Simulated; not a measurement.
# The F-GaN-H chair monolayer between two gates

Wanted: Fermi level and gate voltage of the F-GaN-H chair monolayer as it is charged.

Method: plane-wave DFT, PBE-D3(BJ), built-in PAW.

## Step 1: The starting structure

The cell holds 4 atoms: 1 H, 1 N, 1 Ga and 1 F. Its edges and angles: a = 3.184 Å, b = 3.184 Å, c = 37.953 Å, α = 90.0°, β = 90.0°, γ = 120.0°. Vacuum lies along c.

## Step 2: Relaxation

The starting cell is a guess, so the in-plane lattice and the atoms are relaxed first, with the slab cut off from its images along the normal.

The input, input.yaml:

```yaml
crystal:
  lattice:
    - [3.1845, 0.0, 0.0]
    - [-1.59225, 2.7578578984, 0.0]
    - [0.0, 0.0, 37.9533333354]
  atoms:
    - { symbol: H, position: [0.6666666667, 0.3333333333, 0.4545055331] }
    - { symbol: "N", position: [0.6666666667, 0.3333333333, 0.4813806429] }
    - { symbol: Ga, position: [0.3333333333, 0.6666666667, 0.498331284] }
    - { symbol: F, position: [0.3333333333, 0.6666666667, 0.5454944669] }
  periodic: [true, true, false]
kpoints:
  mp_grid: { grid: [12, 12, 1] }
hamiltonian:
  xc: pbe
  dispersion: d3bj
scf:
  occupations: { method: fermi_dirac, width: 0.05 }
  convergence: { dr2_threshold: 1.0e-09 }
relax:
  f_tol: 0.004
  max_steps: 90
  cell: {}
output:
  write_potential: true
  write_density: true
  volumetric_format: npy
```

The run is started by

```console
dft run input.yaml --threads 4 --pin off --max-ram 6144MiB --backend cpu --events-out ev --progress --plain --runs-dir out
```

Numbers of over 12 decimals in the logs are rounded to 6 here.

Output:

```text
Warning: relax.cell: scf.convergence.dr2_threshold = 1e-9 eV is looser than the 2.21004026171e-10 eV advised for a relaxation that steers and ends on the stress (1e-10 eV for each atom of the cell: 4, times the square of relax.cell.stress_2d_tol = 0.05 N/m over 13.5 Å (the atoms' height at the walk's start and 5 Å past either face), 3.717e-2 GPa, over a crystal's default 0.05). What an SCF threshold leaves in a stress goes as its square root, and in the free energy as the threshold itself, and one threshold admits the most on a small cell: [figures from the program's tests cut] Set scf.convergence.dr2_threshold to 2.21004026171e-10 eV or tighter. [rest of the remark cut]
Engine: dft, aarch64-unknown-linux-gnu
Pseudopotentials: kind: paw
Pseudopotential: H, paw, valence charge 1, recommended cutoff 420 eV (normal), H.paw
Pseudopotential: N, paw, valence charge 5, recommended cutoff 420 eV (normal), N.paw
Pseudopotential: Ga, paw, valence charge 13, recommended cutoff 420 eV (normal), Ga.paw
Pseudopotential: F, paw, valence charge 7, recommended cutoff 420 eV (normal), F.paw
Functional definition: PBE
  parameter kappa = 0.804
  parameter beta = 0.066725
  exchange = pbe_x(kappa = kappa, mu = beta*pi^2/3)
  correlation = pbe_c(beta = beta)
Crystal: 4 atoms, lattice volume = 333.321 Å³
Basis set: ecut = 420 eV, 6547 PW (Γ), exchange–correlation on 48×48×512 points (8 copies of the dense FFT grid, shifted against one another)
Bands: 17, of which v1, the nominal top of the filled ones, is band 13 counted from 1 (12 counted from 0)
Symmetry: 6 space group operations
Space group: P3m1 (ITA 156), of the structure as read, at distance tolerance 6.9e-5 Å
k-points: 19 of 144 (time reversal used)
Non-local potential: H, projectors of the file, l = 0: 2, l = 1: 1
Non-local potential: N, projectors of the file, l = 0: 2, l = 1: 2, l = 2: 1
Non-local potential: Ga, projectors of the file, l = 0: 2, l = 1: 2, l = 2: 3, l = 3: 1
Non-local potential: F, projectors of the file, l = 0: 2, l = 1: 2, l = 2: 1
PAW form: soft (Blöchl's): semilocal exchange-correlation on the pseudo side does not see the compensation charge
PAW one-centre angular grid: H, 110 points (default); XC on 64 Gauss nodes
PAW one-centre angular grid: N, 110 points (default); XC on 64 Gauss nodes
PAW one-centre angular grid: Ga, 590 points (default); XC on 64 Gauss nodes
PAW one-centre angular grid: F, 110 points (default); XC on 64 Gauss nodes
Initial density: superposition of atomic densities (neutral atoms: chi_scale 0, normalization atom), corrected by the library's trained network
Initial wavefunctions: pseudopotential atomic-orbital guess
Functional: x = pbe(κ = 0.804, μ = 0.219515), c = pbe(β = 0.066725)
SCF iter   1: F=—  HF=-4992.630311 eV  |F-HF|=—  |Δ(HF+E_count)|=         —  Δρ=1.16e-3  dr2=7.93e-3  ethr=1.77e-3  ⟨swp⟩=9.4  Hψ=2326  notcnv=0
preconditioner: auto → Resta (q_TF=auto, 1.783 Å⁻¹)  ε∞=1.5  [insulator: Δε(μ)=1.817 eV  Ē_g=14.767 eV  σ=0.050 eV  W_gap=1.00  n_scr=20 (ndim 8)  ℏωp=10.4 eV  f_vac=0.842  D(μ)=0.00/eV (n_scr^D=0)  ε∞_Penn≈1.5  vacuum switching on, ρ_ref=1.6e-2 e/Å³]
SCF iter   2: F=—  HF=-4992.632040 eV  |F-HF|=—  |Δ(HF+E_count)|=   1.73e-3  Δρ=7.34e-4  dr2=2.32e-3  ethr=3.05e-5  ⟨swp⟩=3.3  Hψ=933  notcnv=0
SCF iter   3: F=—  HF=-4992.632601 eV  |F-HF|=—  |Δ(HF+E_count)|=   5.60e-4  Δρ=6.72e-4  dr2=1.83e-3  ethr=8.93e-6  ⟨swp⟩=2.5  Hψ=669  notcnv=0
SCF iter   4: F=—  HF=-4992.632389 eV  |F-HF|=—  |Δ(HF+E_count)|=   2.12e-4  Δρ=1.86e-4  dr2=9.38e-5  ethr=7.04e-6  ⟨swp⟩=3.1  Hψ=658  notcnv=0
SCF iter   5: F=—  HF=-4992.632352 eV  |F-HF|=—  |Δ(HF+E_count)|=   3.67e-5  Δρ=3.58e-5  dr2=3.12e-6  ethr=3.61e-7  ⟨swp⟩=3.3  Hψ=654  notcnv=0
SCF iter   6: F=—  HF=-4992.632353 eV  |F-HF|=—  |Δ(HF+E_count)|=   1.04e-6  Δρ=1.20e-5  dr2=3.55e-7  ethr=1.20e-8  ⟨swp⟩=2.9  Hψ=640  notcnv=0
SCF iter   7: F=—  HF=-4992.632356 eV  |F-HF|=—  |Δ(HF+E_count)|=   3.51e-6  Δρ=3.99e-6  dr2=3.43e-8  ethr=1.37e-9  ⟨swp⟩=2.9  Hψ=607  notcnv=0
SCF iter   8: F=—  HF=-4992.632356 eV  |F-HF|=—  |Δ(HF+E_count)|=   3.47e-8  Δρ=1.38e-6  dr2=3.42e-9  ethr=1.32e-10  ⟨swp⟩=2.7  Hψ=655  notcnv=0
SCF iter   9: F=-4992.632356 eV  HF=-4992.632356 eV  |F-HF|=1.24e-10  |Δ(HF+E_count)|=   4.86e-9  Δρ=4.15e-7  dr2=3.11e-10  ethr=3.85e-12  ⟨swp⟩=10.6  Hψ=2415  notcnv=0
SCF 1 converged in 9 iterations: F = -4992.632356 eV  dr2 = 3.11e-10
  greatest PAW one-centre occupation: 0.996 electrons in one spin orbital (limit 2), on the Ga atom at site 2 (counted from 0), in its partial waves of l = 2
relax step   1: F+E_penalty+E_count = -4992.63235649 eV  Δ(F+E_penalty+E_count) = +0.000e0 eV  max|allowed force component| = 2.117e0 eV/Å  Δτ_max = 0.0000 Å  P = +3.084 N/m  Ω = 333.321 Å³  fix = [c, alpha, beta]  reactions: c +0.000 N/m  (9 SCF iters, accepted)
Crystal: 4 atoms, lattice volume = 338.557 Å³
Basis set: ecut = 420 eV, 6715 PW (Γ), exchange–correlation on 48×48×512 points (8 copies of the dense FFT grid, shifted against one another)
Initial density: handed on by an earlier stage of this run
Initial wavefunctions: those handed on with the density
iter 1 solved again at ethr=6.13e-5 eV; its pass at ethr=3.10e-3 eV (dr2=1.59e-2 eV) is discarded
SCF iter   1: F=—  HF=-4992.699118 eV  |F-HF|=—  |Δ(HF+E_count)|=         —  Δρ=1.84e-3  dr2=1.60e-2  ethr=6.13e-5  ⟨swp⟩=1.9  Hψ=2249  notcnv=0
preconditioner: auto → Resta (q_TF=auto, 1.779 Å⁻¹)  ε∞=1.5  [insulator: Δε(μ)=1.846 eV  Ē_g=14.456 eV  σ=0.050 eV  W_gap=1.00  n_scr=20 (ndim 8)  ℏωp=10.3 eV  f_vac=0.845  D(μ)=0.00/eV (n_scr^D=0)  ε∞_Penn≈1.5  vacuum switching on, ρ_ref=1.5e-2 e/Å³]
SCF iter   2: F=—  HF=-4992.695053 eV  |F-HF|=—  |Δ(HF+E_count)|=   4.06e-3  Δρ=1.16e-3  dr2=2.52e-3  ethr=6.13e-5  ⟨swp⟩=3.4  Hψ=738  notcnv=0
SCF iter   3: F=—  HF=-4992.694571 eV  |F-HF|=—  |Δ(HF+E_count)|=   4.82e-4  Δρ=4.48e-4  dr2=5.29e-4  ethr=9.69e-6  ⟨swp⟩=2.7  Hψ=652  notcnv=0
SCF iter   4: F=—  HF=-4992.694523 eV  |F-HF|=—  |Δ(HF+E_count)|=   4.83e-5  Δρ=2.78e-4  dr2=1.48e-4  ethr=2.03e-6  ⟨swp⟩=2.9  Hψ=524  notcnv=0
SCF iter   5: F=—  HF=-4992.694506 eV  |F-HF|=—  |Δ(HF+E_count)|=   1.74e-5  Δρ=7.40e-5  dr2=9.31e-6  ethr=5.70e-7  ⟨swp⟩=2.6  Hψ=698  notcnv=0
SCF iter   6: F=—  HF=-4992.694448 eV  |F-HF|=—  |Δ(HF+E_count)|=   5.83e-5  Δρ=1.84e-5  dr2=9.31e-7  ethr=3.58e-8  ⟨swp⟩=2.7  Hψ=605  notcnv=0
SCF iter   7: F=—  HF=-4992.694451 eV  |F-HF|=—  |Δ(HF+E_count)|=   3.15e-6  Δρ=5.82e-6  dr2=5.33e-8  ethr=3.58e-9  ⟨swp⟩=3.3  Hψ=693  notcnv=0
[...]
relax step   4: F+E_penalty+E_count = -4992.70911079 eV  Δ(F+E_penalty+E_count) = -1.009e-4 eV  max|allowed force component| = 8.725e-3 eV/Å  Δτ_max = 0.0044 Å  P = +0.024 N/m  Ω = 345.401 Å³  energy of the carried Pulay correction = -6.535e-3 eV  fix = [c, alpha, beta]  reactions: c +0.000 N/m  (7 SCF iters, accepted)
[...]
relax step   5: F+E_penalty+E_count = -4992.70902680 eV  Δ(F+E_penalty+E_count) = +8.399e-5 eV  max|allowed force component| = 1.957e-3 eV/Å  Δτ_max = 0.0006 Å  P = +0.004 N/m  Ω = 345.578 Å³  energy of the carried Pulay correction = -6.629e-3 eV  fix = [c, alpha, beta]  reactions: c +0.000 N/m  (6 SCF iters, accepted)
[...]
relax step   6: F+E_penalty+E_count = -4992.71739571 eV  Δ(F+E_penalty+E_count) = -8.369e-3 eV  max|allowed force component| = 1.318e-3 eV/Å  Δτ_max = 0.0000 Å  P = +0.181 N/m  Ω = 345.578 Å³  fix = [c, alpha, beta]  reactions: c +0.000 N/m  stress off target by 1.81e-1 N/m on what of the cell is left free  SCF on the basis re-selected at this cell (its energy is not comparable with the rows above)  (9 SCF iters)
[...]
relax step   7: F+E_penalty+E_count = -4992.71699520 eV  Δ(F+E_penalty+E_count) = +4.005e-4 eV  max|allowed force component| = 2.133e-3 eV/Å  Δτ_max = 0.0009 Å  P = +0.013 N/m  Ω = 346.638 Å³  energy of the carried Pulay correction = -5.695e-4 eV  fix = [c, alpha, beta]  reactions: c +0.000 N/m  (7 SCF iters, accepted)
iter 1 solved again at ethr=9.43e-7 eV; its pass at ethr=3.10e-3 eV (dr2=2.45e-4 eV) is discarded
SCF iter   1: F=—  HF=-4992.716825 eV  |F-HF|=—  |Δ(HF+E_count)|=         —  Δρ=3.52e-5  dr2=1.64e-7  ethr=9.43e-7  ⟨swp⟩=4.9  Hψ=3459  notcnv=0
eigensolver tolerance schedule: the retry pair's looser diagonalisation over-reported the residual by 1496.64 of it (diagonalisation noise at 0.84 of the residual, at the tolerance the schedule requests for it); recorded, not acted on — ethr = c·dr2/N_el stays at c = 1.0e-1
preconditioner: auto → Resta (q_TF=auto, 1.772 Å⁻¹)  ε∞=1.5  [insulator: Δε(μ)=2.337 eV  Ē_g=14.597 eV  σ=0.050 eV  W_gap=1.00  n_scr=20 (ndim 8)  ℏωp=10.2 eV  f_vac=0.846  D(μ)=0.00/eV (n_scr^D=0)  ε∞_Penn≈1.5  vacuum switching on, ρ_ref=1.5e-2 e/Å³]
SCF iter   2: F=—  HF=-4992.717233 eV  |F-HF|=—  |Δ(HF+E_count)|=   4.08e-4  Δρ=1.75e-5  dr2=7.44e-8  ethr=6.30e-10  ⟨swp⟩=4.0  Hψ=922  notcnv=0
SCF iter   3: F=—  HF=-4992.717445 eV  |F-HF|=—  |Δ(HF+E_count)|=   2.12e-4  Δρ=8.49e-6  dr2=3.39e-8  ethr=2.86e-10  ⟨swp⟩=2.6  Hψ=592  notcnv=0
SCF iter   4: F=—  HF=-4992.717547 eV  |F-HF|=—  |Δ(HF+E_count)|=   1.02e-4  Δρ=1.43e-6  dr2=1.46e-9  ethr=1.30e-10  ⟨swp⟩=3.2  Hψ=685  notcnv=0
iter 5 met the thresholds in force, and the SCF goes on: an eigenvalue changes by 5.28 meV, over its tolerance of 1.06 meV (output.eigenvalues, Limitations)
SCF iter   5: F=-4992.717557 eV  HF=-4992.717556 eV  |F-HF|=5.80e-7  |Δ(HF+E_count)|=   8.73e-6  Δρ=2.31e-7  dr2=8.67e-11  ethr=3.85e-12  ⟨swp⟩=16.9  Hψ=3112  notcnv=0
iter 6 met the thresholds in force, and the SCF goes on: an eigenvalue changes by 5.04 meV, over its tolerance of 1.02 meV (output.eigenvalues, Limitations)
SCF iter   6: F=-4992.717557 eV  HF=-4992.717556 eV  |F-HF|=1.83e-7  |Δ(HF+E_count)|=   3.97e-7  Δρ=9.47e-8  dr2=1.30e-11  ethr=1.00e-12  ⟨swp⟩=8.8  Hψ=2241  notcnv=0
Mixer restart at iter 6: flushing history
SCF iter   7: F=-4992.717557 eV  HF=-4992.717557 eV  |F-HF|=7.28e-11  |Δ(HF+E_count)|=   1.83e-7  Δρ=4.80e-8  dr2=7.83e-12  ethr=1.00e-12  ⟨swp⟩=8.3  Hψ=2129  notcnv=0
SCF 8 converged in 7 iterations: F = -4992.717557 eV  dr2 = 7.83e-12
relax step   8: F+E_penalty+E_count = -4992.71755656 eV  Δ(F+E_penalty+E_count) = -5.614e-4 eV  max|allowed force component| = 1.948e-3 eV/Å  Δτ_max = 0.0000 Å  P = +0.018 N/m  Ω = 346.638 Å³  fix = [c, alpha, beta]  reactions: c +0.000 N/m  stress off target by 1.81e-2 N/m on what of the cell is left free  SCF on the basis re-selected at this cell (its energy is not comparable with the rows above)  (7 SCF iters)
basis re-selected at this cell: Δ(F+E_penalty+E_count) = -5.614e-4 eV, ΔP = +0.005 N/m vs the last step (what re-selecting the basis moved, of the pressure what is left beyond the Pulay correction that the steps carried, after the strain that the cell walked since its last selection, with what the two solves' SCF thresholds leave and, on support functions, any second-order correction that the steps lacked; it is no m [...]
WARN: The output density's exchange-correlation potential varies sharply where the density is thin. Do not read a vacuum level from v_tot or v_xc, or from such a field of the output density. On a cell that repeats whose density bears no net charge and no dipole along the vacuum's axis use v_es (v_loc + v_h of the components); under efield.dipole_correction with no amplitude use v_es + v_field, which holds any externa [...]
SCF converged after 7 iterations
an eigenvalue changed by more than its tolerance at an iteration that met the thresholds in force, so the SCF went on 2 times, its first undamped step at iteration 6: the last check found none over its tolerance
Free energy (F): -4992.717557 eV
Harris-Foulkes:  -4992.717557 eV  (|F-HF|=7.28e-11)
Internal energy: -4992.717557 eV  (E = F + TS)
E sigma→0 (E₀):  -4992.717557 eV
Fermi energy:    -6.126147 eV
--- Per-component energies (eV) ---
  E_band       = -415.478274
  E_kinetic    = 465.310793
  E_local      = -58406.479229  (includes V_loc(G=0)·N_el)
  E_nonlocal   = 550.739111
  E_hartree    = 28863.656556
  E_xc         = -215.813737
  E_vxc        = -245.597073  (∫ρ·V_xc dr)
  E_paw        = -2322.928025  (= ΣΔE_a)
  E_vpaw       = -506.765763  (= ΣTr[D̂ρ^β])
  E_aug_tail   = 0.000793  (compensation charges beyond the density's cutoff)
  E_ewald      = 26073.096970
  E_disp       = -0.300787  (pairwise vdW)
  E_smearing   = -0.000000  (= −TS)
  E_closure    = 0.000000  (closes the sum)
  Σ components = -4992.717557   (vs F -4992.717557, Δ=0.00e0)
--- Forces (eV/Å), atoms counted from 1 ---
  atom   1  H      0.00000000     0.00000000    -0.00180359
  atom   2  N      0.00000000    -0.00000000     0.00194622
  atom   3  Ga     0.00000000     0.00000000    -0.00108664
  atom   4  F      0.00000000     0.00000000     0.00093585
  max |Σ_I F_I| component: 8.17e-6 eV/Å
--- 2D stress c σ (N/m, compression-positive) ---
        0.018135       0.000000       0.000000
       -0.000000       0.018135       0.000000
        0.000000       0.000000       0.000000
  P = ½ c Tr σ = 0.0181 N/m
--- Band table (eV; the first three rows and the last of 19) ---
  k-point 0: bands = [... 9 lower, -8.0207, -8.0207, -7.3592, -7.3592, -5.0213 (-5.0213°), -3.6069 (-3.6489°?), -3.2740, -2.6667]
  k-point 1: bands = [... 9 lower, -8.3494, -8.1071, -7.5198, -7.3743, -4.7488 (-4.7488°), -3.4375 (-3.5069°?), -3.0899, -2.5083]
  k-point 2: bands = [... 9 lower, -8.8952, -8.3360, -7.7598, -7.4128, -4.2174 (-4.2174°), -2.9993, -2.5898, -2.0497]
  k-point 18: bands = [... 9 lower, -11.0432, -9.0916, -8.1015, -8.0416, 0.2903, 0.5657, 0.5747, 0.6926]
  ° read free of the cell's end (the report's vacuum.weakly_bound_levels)
  °? not known for the slab's own: over its row's bound_up_to_ev there, or no deeper under its free states than its continued_xc_part_ev in size
--- Relaxed structure (6 steps of the walk, 6 accepted, 2 SCFs on fresh bases) ---
  F+E_penalty+E_count = -4992.71755656 eV   max|allowed force component| = 1.948e-3 eV/Å   (the final SCF, on the basis selected at the relaxed cell)
  cell:  # Å, volume = 346.6384 Å³
    - [3.247492, 4.662343960734503e-18, 0]
    - [-1.623746, 2.812411, 0]
    - [0, 0, 37.9533333354]
  atoms:
    - { symbol: H, position: [0.666667, 0.333333, 0.454420] }
    - { symbol: N, position: [0.666667, 0.333333, 0.481443] }
    - { symbol: Ga, position: [0.333333, 0.666667, 0.499093] }
    - { symbol: F, position: [0.333333, 0.666667, 0.544756] }
```

Wall time 28 s (4 threads of Arm Neoverse V1, shared host); peak memory 0.64 GiB.

Step by step:

| step | energy less that of the first step (eV) | largest force component (eV/Å) | volume (Å³) |
| --- | --- | --- | --- |
| 1 | 0.0000 | 2.1169 | 333.32 |
| 2 | -0.0621 | 0.9340 | 338.56 |
| 3 | -0.0767 | 0.1417 | 344.74 |
| 4 | -0.0768 | 0.0087 | 345.40 |
| 5 | -0.0767 | 0.0020 | 345.58 |
| 6* | -0.0850 | 0.0013 | 345.58 |
| 7 | -0.0846 | 0.0021 | 346.64 |
| 8* | -0.0852 | 0.0019 | 346.64 |

Relaxation steps marked * repeat the geometry before them on a plane-wave basis chosen anew for their cell, so energy and pressure can jump there.

Forces are held to the 6 operations that the run works with; a distortion that breaks them can't arise in this run.

| cell as run | before | after | change |
| --- | --- | --- | --- |
| a (Å) | 3.184 | 3.247 | +2.0 % |
| b (Å) | 3.184 | 3.247 | +2.0 % |

The atoms that moved most (Å, along periodic axes as changes of fractional coordinates times the final cell, across vacuum about the mean position):

| atom | dx | dy | dz | length |
| --- | --- | --- | --- | --- |
| Ga3 | 0.000 | 0.000 | 0.029 | 0.029 |
| F4 | 0.000 | 0.000 | -0.028 | 0.028 |

The relaxed structure:

```xyz
4
Lattice="3.2475 0.0000 0.0000 -1.6237 2.8124 0.0000 0.0000 0.0000 37.9533" Properties=species:S:1:pos:R:3
H     1.6237    0.9375   17.2468
N     1.6237    0.9375   18.2724
Ga    0.0000    1.8749   18.9422
F     0.0000    1.8749   20.6753
```

This step gave:

- gap on the k-mesh: 2.338 eV

The lattice constant a goes from 3.184 to 3.247 Å.

[end of part 1 of 3]

[Logs are printed without paths, hosts, clocks, repeated set-up lines and the standing remarks that a program may print on its own settings, such as how far it seeks lower states.]

[Hosts, paths, dates, database ids (printed as entryN), source tags and the programs' standing remarks are cut or masked in the printed files.]

[Maps of the electrostatic potential energy from the program leave out the sawtooth potential of an applied field or a dipole correction, so their vacuum need not be flat; planar profiles and work functions include it.]
